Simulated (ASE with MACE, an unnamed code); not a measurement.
## Mo in place of Ru at several sites of (10-13) twin boundary in hcp Ru with 13 % Mo, 7 of 9 solute atoms at the boundaries (70 atoms)

Aim: make Mo in place of Ru at several sites of (10-13) twin boundary in hcp Ru with 13 % Mo, 7 of 9 solute atoms at the boundaries (70 atoms), relax each, and compare their energies.

Program: the unnamed code. Level of theory: Kohn-Sham DFT, PBE, PAW (set soft_2), plane waves. Results are calculated unless marked as measured.

### 1. Set-up

The cell holds 70 atoms: 9 Mo and 61 Ru. Cell: a = 9.236 Å, b = 5.450 Å, c = 22.297 Å, α = 90.0°, β = 90.0°, γ = 63.7°. It derives from Ru and Mo. Two grains of Ru, mirror images, two boundaries a cell, the joint chosen and relaxed with the MACE-MP-0b2 potential; the cell scaled by Vegard's rule for 9 Mo among 70 atoms, 7 of them put at random on the 23 sites nearest the other grain and the rest on the 23 sites farthest from it; atoms relaxed with that potential at fixed cell. Lattice constants are starting values near those of PBE. Regions: lower grain, 38 atoms (7 Mo and 31 Ru); upper grain, 32 atoms (30 Ru and 2 Mo).

What the set-up can't give: The cell is under 6 Å thick along one periodic direction, so every atom has periodic images of itself close by, which move with it and show among its neighbours and in g(r).

### 2. Single point at the start

A single point comes first, to see the forces before anything moves.

The input, input.yaml:

```yaml
crystal:
  lattice:
    - [9.23556, 0.0, 0.0]
    - [2.4124, 4.88741, 0.0]
    - [0.0, 0.0, 22.29655]
  atoms:
    - { symbol: Mo, position: [0.2271, 0.07216, 0.99713] }
    - { symbol: Ru, position: [0.94502, 0.2877, 0.05638] }
    - { symbol: Mo, position: [0.496, 0.14412, 0.05534] }
    - { symbol: Ru, position: [0.19718, 0.35148, 0.10274] }
    - { symbol: Ru, position: [0.7276, 0.20906, 0.11278] }
    - { symbol: Ru, position: [0.43432, 0.43403, 0.1583] }
    - { symbol: Ru, position: [0.97794, 0.26724, 0.17252] }
    - { symbol: Ru, position: [0.67484, 0.49482, 0.21346] }
    - { symbol: Ru, position: [0.22149, 0.33575, 0.22311] }
    - { symbol: Ru, position: [0.92042, 0.05909, 0.27066] }
    - { symbol: Ru, position: [0.46321, 0.40661, 0.27937] }
    - { symbol: Ru, position: [0.16833, 0.1222, 0.32416] }
    - { symbol: Ru, position: [0.6985, 0.47395, 0.33191] }
    - { symbol: Ru, position: [0.41198, 0.18788, 0.38042] }
    - { symbol: Ru, position: [0.95301, 0.03819, 0.39108] }
    - { symbol: Ru, position: [0.66848, 0.2511, 0.43894] }
    - { symbol: Ru, position: [0.19253, 0.1036, 0.44526] }
    - { symbol: Ru, position: [0.90681, 0.31826, 0.50197] }
    - { symbol: Mo, position: [0.44347, 0.16792, 0.50018] }
    - { symbol: Ru, position: [0.92746, 0.30791, 0.95142] }
    - { symbol: Ru, position: [0.48457, 0.12859, 0.9429] }
    - { symbol: Ru, position: [0.18161, 0.36251, 0.89479] }
    - { symbol: Ru, position: [0.71863, 0.21493, 0.88531] }
    - { symbol: Ru, position: [0.42452, 0.42829, 0.84114] }
    - { symbol: Ru, position: [0.9688, 0.27312, 0.82932] }
    - { symbol: Ru, position: [0.67234, 0.49523, 0.78521] }
    - { symbol: Ru, position: [0.217, 0.33392, 0.77524] }
    - { symbol: Ru, position: [0.92327, 0.06157, 0.72867] }
    - { symbol: Ru, position: [0.46167, 0.40277, 0.72185] }
    - { symbol: Ru, position: [0.1678, 0.12092, 0.67649] }
    - { symbol: Ru, position: [0.7073, 0.46748, 0.66754] }
    - { symbol: Ru, position: [0.41305, 0.19156, 0.62021] }
    - { symbol: Ru, position: [0.95478, 0.03491, 0.60936] }
    - { symbol: Ru, position: [0.67009, 0.25017, 0.56371] }
    - { symbol: Ru, position: [0.19508, 0.10436, 0.55825] }
    - { symbol: Ru, position: [0.23004, 0.57714, 0.99768] }
    - { symbol: Ru, position: [0.94288, 0.78735, 0.04993] }
    - { symbol: Ru, position: [0.49269, 0.63991, 0.05123] }
    - { symbol: Ru, position: [0.19603, 0.84955, 0.1026] }
    - { symbol: Ru, position: [0.72436, 0.70265, 0.1122] }
    - { symbol: Ru, position: [0.43431, 0.92415, 0.1585] }
    - { symbol: Mo, position: [0.9684, 0.7732, 0.166] }
    - { symbol: Ru, position: [0.67244, 0.99669, 0.21558] }
    - { symbol: Ru, position: [0.21673, 0.83827, 0.22302] }
    - { symbol: Ru, position: [0.92161, 0.55997, 0.27058] }
    - { symbol: Ru, position: [0.4637, 0.89787, 0.27953] }
    - { symbol: Ru, position: [0.16529, 0.6259, 0.3216] }
    - { symbol: Mo, position: [0.70758, 0.97027, 0.33774] }
    - { symbol: Ru, position: [0.40862, 0.69108, 0.38072] }
    - { symbol: Ru, position: [0.95192, 0.53092, 0.39127] }
    - { symbol: Ru, position: [0.66765, 0.74474, 0.43945] }
    - { symbol: Mo, position: [0.18297, 0.60765, 0.44026] }
    - { symbol: Ru, position: [0.90636, 0.82576, 0.50127] }
    - { symbol: Mo, position: [0.44168, 0.66938, 0.49993] }
    - { symbol: Mo, position: [0.93337, 0.79975, 0.94224] }
    - { symbol: Ru, position: [0.48392, 0.63226, 0.94054] }
    - { symbol: Ru, position: [0.17938, 0.86533, 0.89419] }
    - { symbol: Ru, position: [0.7178, 0.70876, 0.88573] }
    - { symbol: Ru, position: [0.43029, 0.92453, 0.83928] }
    - { symbol: Ru, position: [0.96873, 0.77211, 0.82537] }
    - { symbol: Ru, position: [0.67102, 0.99612, 0.7864] }
    - { symbol: Ru, position: [0.21762, 0.83766, 0.77562] }
    - { symbol: Ru, position: [0.92053, 0.55536, 0.7287] }
    - { symbol: Ru, position: [0.4633, 0.90348, 0.7211] }
    - { symbol: Ru, position: [0.16404, 0.62943, 0.67735] }
    - { symbol: Ru, position: [0.70839, 0.97277, 0.66807] }
    - { symbol: Ru, position: [0.41397, 0.69096, 0.62066] }
    - { symbol: Ru, position: [0.95852, 0.53218, 0.61] }
    - { symbol: Mo, position: [0.67422, 0.74691, 0.56486] }
    - { symbol: Ru, position: [0.19507, 0.60784, 0.55461] }
kpoints:
  mp_grid: { grid: [2, 3, 1] }
hamiltonian:
  xc: pbe
scf:
  occupations: { method: fermi_dirac, width: 0.1 }
output:
  forces: true
```

Started as:

```
> dft run input.yaml --threads 6 --pin off --max-ram 102400MiB --backend cuda --events-out ev --progress --plain --runs-dir out
```

Numbers of over 12 decimals in the logs are rounded to 6 here.

The program printed:

```text
[...]
Pseudopotentials: kind: paw
Pseudopotential: Mo, paw, valence charge 14, recommended cutoff 420 eV (normal), Mo.paw
Pseudopotential: Ru, paw, valence charge 16, recommended cutoff 420 eV (normal), Ru.paw
[... 5 lines on functional and potentials left out ...]
device memory: the entry about to start is reckoned to put 19.1 GiB on a device that reports 78.6 GiB free
GPU FFT provider: cuFFT
GPU libraries: cuBLAS 13.8.2, cuFFT 12.4.0, cuSOLVER 12.3.4
Crystal: 70 atoms, lattice volume = 1006.421 Å³
Basis set: ecut = 420 eV, 19611 PW (Γ), exchange–correlation on 128×80×300 points (8 copies of the dense FFT grid, shifted against one another)
Bands: 662, of which v1, the nominal top of the filled ones, is band 551 counted from 1 (550 counted from 0)
Symmetry: 1 space group operations
Space group: P1 (ITA 1), of the structure as read, at distance tolerance 1.0e-4 Å
k-points: 4 of 6 (time reversal used)
[... 5 lines on functional and potentials left out ...]
Initial density: superposition of atomic densities (neutral atoms: chi_scale 0, normalization atom), corrected by the library's trained network
Initial wavefunctions: pseudopotential atomic-orbital guess
GPU buffer pool allocated for 384000 grid points (all kernels)
GPU transforms: local potential and band sums: pruned to the plane-wave sphere, on 64×40×150
[...]
SCF iter   1: F=—  HF=-403197.880764 eV  |F-HF|=—  |Δ(HF+E_count)|=         —  Δρ=1.16e-2  dr2=1.12e1  ethr=1.77e-3  ⟨swp⟩=5.0  Hψ=8427  notcnv=0  defer=4
preconditioner: auto → Kerker (q_TF=auto, 2.770 Å⁻¹)  [metal: Δε(μ)=0.009 eV  Ē_g=4.522 eV  σ=0.100 eV  W_gap=0.02  n_scr=370 (ndim 8)  ℏωp=27.3 eV  f_vac=0.002  D(μ)=62.68/eV (n_scr^D=630)]
[...]
SCF iter   8: F=—  HF=-403197.794688 eV  |F-HF|=—  |Δ(HF+E_count)|=   3.24e-7  Δρ=3.69e-6  dr2=5.99e-7  ethr=3.49e-10  ⟨swp⟩=2.0  Hψ=3307  notcnv=0  defer=5
SCF iter   9: F=-403197.794688 eV  HF=-403197.794688 eV  |F-HF|=7.49e-8  |Δ(HF+E_count)|=   4.18e-8  Δρ=1.27e-6  dr2=9.87e-8  ethr=9.07e-12  ⟨swp⟩=4.0  Hψ=7944  notcnv=0
SCF 1 converged in 9 iterations: F = -403197.794688 eV  dr2 = 9.87e-8
[...]
SCF converged after 9 iterations
Free energy (F): -403197.794688 eV
Harris-Foulkes:  -403197.794688 eV  (|F-HF|=7.49e-8)
Internal energy: -403195.673183 eV  (E = F + TS)
E sigma→0 (E₀):  -403196.733935 eV
Entropy (-TS):   -2.121504 eV (-30.307 meV/atom)
Fermi energy:    22.064331 eV
--- Per-component energies (eV) ---
[...]
Σ components = -403197.794688   (vs F -403197.794688, Δ=0.00e0)
--- Forces (eV/Å), atoms counted from 1 ---
  atom   1  Mo     0.86060499    -0.09438983    -0.00645428
  atom   2  Ru    -0.16555256     0.16545145    -0.48626163
  atom   3  Mo    -0.10795126    -0.29227245    -0.00615247
  atom   4  Ru    -0.27993615     0.13618313    -0.38103937
[...]
atom  70  Ru     0.18335758    -0.18635743     0.58403202
  max |Σ_I F_I| component: 1.40e-5 eV/Å
```

The job ended after 4.3 s (1 × NVIDIA H100 80GB HBM3 with 6 threads of AMD EPYC 7R13 (Zen 3), shared host; peak memory 1.3 GiB).

That memory is the host's; the program planned 19.1 GiB on the GPU.

The r.m.s. force at the start is 0.28 eV/Å.

### 3. Relaxation

The atoms are relaxed in the fixed cell, aiming at the force tolerance of the input.

The input, input.yaml:

```yaml
crystal:
  lattice:
    - [9.23556, 0.0, 0.0]
    - [2.4124, 4.88741, 0.0]
    - [0.0, 0.0, 22.29655]
  atoms:
    [... the 70 atom lines of step 2 ...]
kpoints:
  mp_grid: { grid: [2, 3, 1] }
hamiltonian:
  xc: pbe
scf:
  occupations: { method: fermi_dirac, width: 0.1 }
output:
  forces: true
relax:
  f_tol: 0.05
  max_steps: 150
```

The program printed:

```text
[...]
GPU FFT provider: cuFFT
GPU libraries: cuBLAS 13.8.2, cuFFT 12.4.0, cuSOLVER 12.3.4
Crystal: 70 atoms, lattice volume = 1006.421 Å³
Basis set: ecut = 420 eV, 19611 PW (Γ), exchange–correlation on 128×80×300 points (8 copies of the dense FFT grid, shifted against one another)
Bands: 662, of which v1, the nominal top of the filled ones, is band 551 counted from 1 (550 counted from 0)
Symmetry: 1 space group operations
[...]
k-points: 4 of 6 (time reversal used)
[...]
GPU buffer pool allocated for 384000 grid points (all kernels)
[...]
SCF iter   1: F=—  HF=-403197.880764 eV  |F-HF|=—  |Δ(HF+E_count)|=         —  Δρ=1.16e-2  dr2=1.12e1  ethr=1.77e-3  ⟨swp⟩=5.0  Hψ=8427  notcnv=0  defer=4
[...]
SCF iter   5: F=—  HF=-403197.794713 eV  |F-HF|=—  |Δ(HF+E_count)|=   2.90e-3  Δρ=8.14e-5  dr2=5.02e-4  ethr=8.83e-7  ⟨swp⟩=2.0  Hψ=3474  notcnv=0  defer=5
SCF iter   6: F=-403197.794670 eV  HF=-403197.794690 eV  |F-HF|=1.97e-5  |Δ(HF+E_count)|=   2.34e-5  Δρ=2.96e-5  dr2=2.45e-5  ethr=5.67e-9  ⟨swp⟩=2.2  Hψ=9474  notcnv=0
SCF 1 converged in 6 iterations: F = -403197.794670 eV  dr2 = 2.45e-5
[...]
relax step   1: F+E_penalty+E_count = -403197.79466985 eV  Δ(F+E_penalty+E_count) = +0.000e0 eV  max|allowed force component| = 1.203e0 eV/Å  Δτ_max = 0.0000 Å  (6 SCF iters, dr2 threshold 6.25e-5 eV, accepted)
[...]
relax step   2: F+E_penalty+E_count = -403198.78924941 eV  Δ(F+E_penalty+E_count) = -9.946e-1 eV  max|allowed force component| = 6.499e-1 eV/Å  Δτ_max = 0.1939 Å  (6 SCF iters, dr2 threshold 9.05e-5 eV, accepted)
[...]
relax step   3: F+E_penalty+E_count = -403198.86806531 eV  Δ(F+E_penalty+E_count) = -7.882e-2 eV  max|allowed force component| = 1.082e0 eV/Å  Δτ_max = 0.0808 Å  (6 SCF iters, dr2 threshold 2.64e-5 eV, accepted)
[...]
relax step   4: F+E_penalty+E_count = -403198.92402037 eV  Δ(F+E_penalty+E_count) = -5.596e-2 eV  max|allowed force component| = 2.206e-1 eV/Å  Δτ_max = 0.0407 Å  (6 SCF iters, dr2 threshold 1.00e-4 eV, accepted)
[...]
relax step   5: F+E_penalty+E_count = -403198.92624208 eV  Δ(F+E_penalty+E_count) = -2.222e-3 eV  max|allowed force component| = 1.678e-1 eV/Å  Δτ_max = 0.0344 Å  (6 SCF iters, dr2 threshold 3.04e-6 eV, accepted)
[...]
relax step   6: F+E_penalty+E_count = -403198.93103040 eV  Δ(F+E_penalty+E_count) = -4.788e-3 eV  max|allowed force component| = 1.302e-2 eV/Å  Δτ_max = 0.0158 Å  (6 SCF iters, accepted)
SCF converged after 6 iterations
Free energy (F): -403198.931030 eV
[...]
Internal energy: -403196.903145 eV  (E = F + TS)
E sigma→0 (E₀):  -403197.917088 eV
Entropy (-TS):   -2.027885 eV (-28.970 meV/atom)
Fermi energy:    22.056144 eV
[...]
Σ components = -403198.931030   (vs F -403198.931030, Δ=0.00e0)
--- Forces (eV/Å), atoms counted from 1 ---
  atom   1  Mo     0.00082799     0.00186254    -0.00308878
  atom   2  Ru     0.00107766     0.00444824    -0.00730592
  atom   3  Mo     0.01221851    -0.00114239     0.00560555
  atom   4  Ru    -0.00251007     0.00155912     0.00631378
[...]
atom  70  Ru     0.00188556    -0.00222999     0.00177513
  max |Σ_I F_I| component: 2.80e-5 eV/Å
--- Relaxed structure (6 steps of the walk, 6 accepted, 0 SCFs on fresh bases) ---
  F+E_penalty+E_count = -403198.93103040 eV   max|allowed force component| = 1.302e-2 eV/Å
  atoms:
    - { symbol: Mo, position: [0.251786, 0.060232, 0.997650] }
    - { symbol: Ru, position: [0.943450, 0.294111, 0.051215] }
    - { symbol: Mo, position: [0.508611, 0.122410, 0.055149] }
    - { symbol: Ru, position: [0.196293, 0.351962, 0.100958] }
[...]
- { symbol: Ru, position: [0.189744, 0.607099, 0.558162] }
```

Run time: 11 s. Hardware: 1 × NVIDIA H100 80GB HBM3 with 6 threads; peak memory 1.4 GiB.

That memory is the host's; the program planned 19.1 GiB on the GPU.

The relaxation converged after 6 steps, 1.14 eV below its start, with a largest force component of 0.013 eV/Å.

### 4. Single point at the relaxed geometry

One more single point at the end of the walk gives the fuller output and checks the residual forces.

The input, input.yaml:

```yaml
crystal:
  lattice:
    - [9.23556, 0.0, 0.0]
    - [2.4124, 4.88741, 0.0]
    - [0.0, 0.0, 22.29655]
  atoms:
    - { symbol: Mo, position: [0.25179, 0.06023, 0.99765] }
    - { symbol: Ru, position: [0.94345, 0.29411, 0.05122] }
    - { symbol: Mo, position: [0.50861, 0.12241, 0.05515] }
    - { symbol: Ru, position: [0.19629, 0.35196, 0.10096] }
    - { symbol: Ru, position: [0.73077, 0.20791, 0.11471] }
    - { symbol: Ru, position: [0.43368, 0.42619, 0.15864] }
    [... 58 atom lines left out ...]
    - { symbol: Ru, position: [0.16029, 0.62993, 0.67671] }
    - { symbol: Ru, position: [0.70271, 0.97393, 0.66459] }
    - { symbol: Ru, position: [0.40454, 0.69625, 0.61986] }
    - { symbol: Ru, position: [0.94982, 0.53636, 0.60667] }
    - { symbol: Mo, position: [0.66102, 0.75247, 0.56383] }
    - { symbol: Ru, position: [0.18974, 0.6071, 0.55816] }
kpoints:
  mp_grid: { grid: [2, 3, 1] }
hamiltonian:
  xc: pbe
scf:
  occupations: { method: fermi_dirac, width: 0.1 }
output:
  forces: true
  stress: true
  populations: true
  dos:
    method: { smearing: { sigma: 0.08 } }
    de: 0.1
    projected:
      site_lists:
        Mo: [Mo]
        Ru: [Ru]
        lower_grain: [0, 1, 2, 3, 4, 5, 6, 7, 8, 9, 10, 11, 12, 13, 14, 15, 16, 17, 18, 35, 36, 37, 38, 39, 40, 41, 42, 43, 44, 45, 46, 47, 48, 49, 50, 51, 52, 53]
        upper_grain: [19, 20, 21, 22, 23, 24, 25, 26, 27, 28, 29, 30, 31, 32, 33, 34, 54, 55, 56, 57, 58, 59, 60, 61, 62, 63, 64, 65, 66, 67, 68, 69]
  eigenvalues: true
  write_density: true
  write_potential: true
  volumetric_format: npy
```

The program printed:

```text
[...]
GPU FFT provider: cuFFT
GPU libraries: cuBLAS 13.8.2, cuFFT 12.4.0, cuSOLVER 12.3.4
Crystal: 70 atoms, lattice volume = 1006.421 Å³
Basis set: ecut = 420 eV, 19611 PW (Γ), exchange–correlation on 128×80×300 points (8 copies of the dense FFT grid, shifted against one another)
Bands: 662, of which v1, the nominal top of the filled ones, is band 551 counted from 1 (550 counted from 0)
Symmetry: 1 space group operations
[...]
k-points: 4 of 6 (time reversal used)
[...]
GPU buffer pool allocated for 384000 grid points (all kernels)
[...]
SCF iter   1: F=—  HF=-403199.011804 eV  |F-HF|=—  |Δ(HF+E_count)|=         —  Δρ=1.14e-2  dr2=1.22e1  ethr=1.77e-3  ⟨swp⟩=5.0  Hψ=8439  notcnv=0  defer=6
[...]
SCF iter   9: F=-403198.931025 eV  HF=-403198.931025 eV  |F-HF|=6.89e-8  |Δ(HF+E_count)|=   5.41e-8  Δρ=1.51e-6  dr2=9.71e-8  ethr=9.07e-12  ⟨swp⟩=12.5  Hψ=18083  notcnv=0
SCF 1 converged in 9 iterations: F = -403198.931025 eV  dr2 = 9.71e-8
[...]
SCF converged after 9 iterations
Free energy (F): -403198.931025 eV
[...]
Internal energy: -403196.903095 eV  (E = F + TS)
E sigma→0 (E₀):  -403197.917060 eV
Entropy (-TS):   -2.027930 eV (-28.970 meV/atom)
Fermi energy:    22.056147 eV
[...]
--- Forces (eV/Å), atoms counted from 1 ---
  atom   1  Mo     0.00016995     0.00211696    -0.00258178
  atom   2  Ru     0.00157166     0.00446879    -0.00964108
  atom   3  Mo     0.01240207    -0.00110872     0.00584683
  atom   4  Ru    -0.00226088     0.00174183     0.00645105
  atom   5  Ru    -0.00464542    -0.00022328     0.00026171
  atom   6  Ru     0.00549751    -0.00625418    -0.00051522
  atom   7  Ru    -0.00185522     0.00078710    -0.00065191
  atom   8  Ru     0.00099470    -0.00204292     0.00408434
  atom   9  Ru    -0.00035608    -0.00192364    -0.00302757
  atom  10  Ru    -0.00250811     0.00259308    -0.00194187
  atom  11  Ru     0.00157872     0.00227867    -0.00026550
  atom  12  Ru    -0.00034692     0.00103550    -0.00244054
  atom  13  Ru     0.00275030    -0.00156032    -0.00148103
  atom  14  Ru     0.00221820     0.00037558    -0.00062961
[...]
atom  69  Mo    -0.00252108     0.00103423     0.00285892
  atom  70  Ru     0.00243205    -0.00186993     0.00219079
  max |Σ_I F_I| component: 3.79e-6 eV/Å
--- Stress (GPa, compression-positive) ---
       -0.956738       0.968342       0.414932
        0.968342       0.519370      -0.129049
        0.414932      -0.129049      -1.776281
  P = ⅓ Tr σ = -0.7379 GPa (-7.379 kbar)
--- Band table (eV) ---
[...]
--- Löwdin populations: 70 sites ---
  site symbol       q [e]
     0     Mo     13.8778
     1     Ru     15.9101
     2     Mo     13.8666
[...]
69     Ru     15.9228
  spilling = 0.005392 (of n_electrons = 1102.000000)
```

Elapsed: 6.2 s, on 1 × NVIDIA H100 80GB HBM3 with 6 threads; peak memory 2.2 GiB.

That memory is the host's; the program planned 21.5 GiB on the GPU.

Numbers from this run:

```yaml
free_energy: -403198.9310 eV
free_energy_per_atom: -5759.9847 eV/atom
scf_cycles: 9
pressure: -0.7379 GPa
r_m_s_force_component: 0.00319 eV/Å
longest_force: 0.01377 eV/Å
fermi_energy: 22.06 eV
levels_partly_filled_by_over_2_per_cent: 100
spilling_of_the_projection: 0.005392
```

(Continued in part 2 of 3.)

[Logs are printed without paths, hosts, clocks, repeated set-up lines and the standing remarks that a program may print on its own settings, such as how far it seeks lower states.]

[Hosts, paths, dates, database ids (printed as entryN), source tags and the programs' standing remarks are cut or masked in the printed files.]
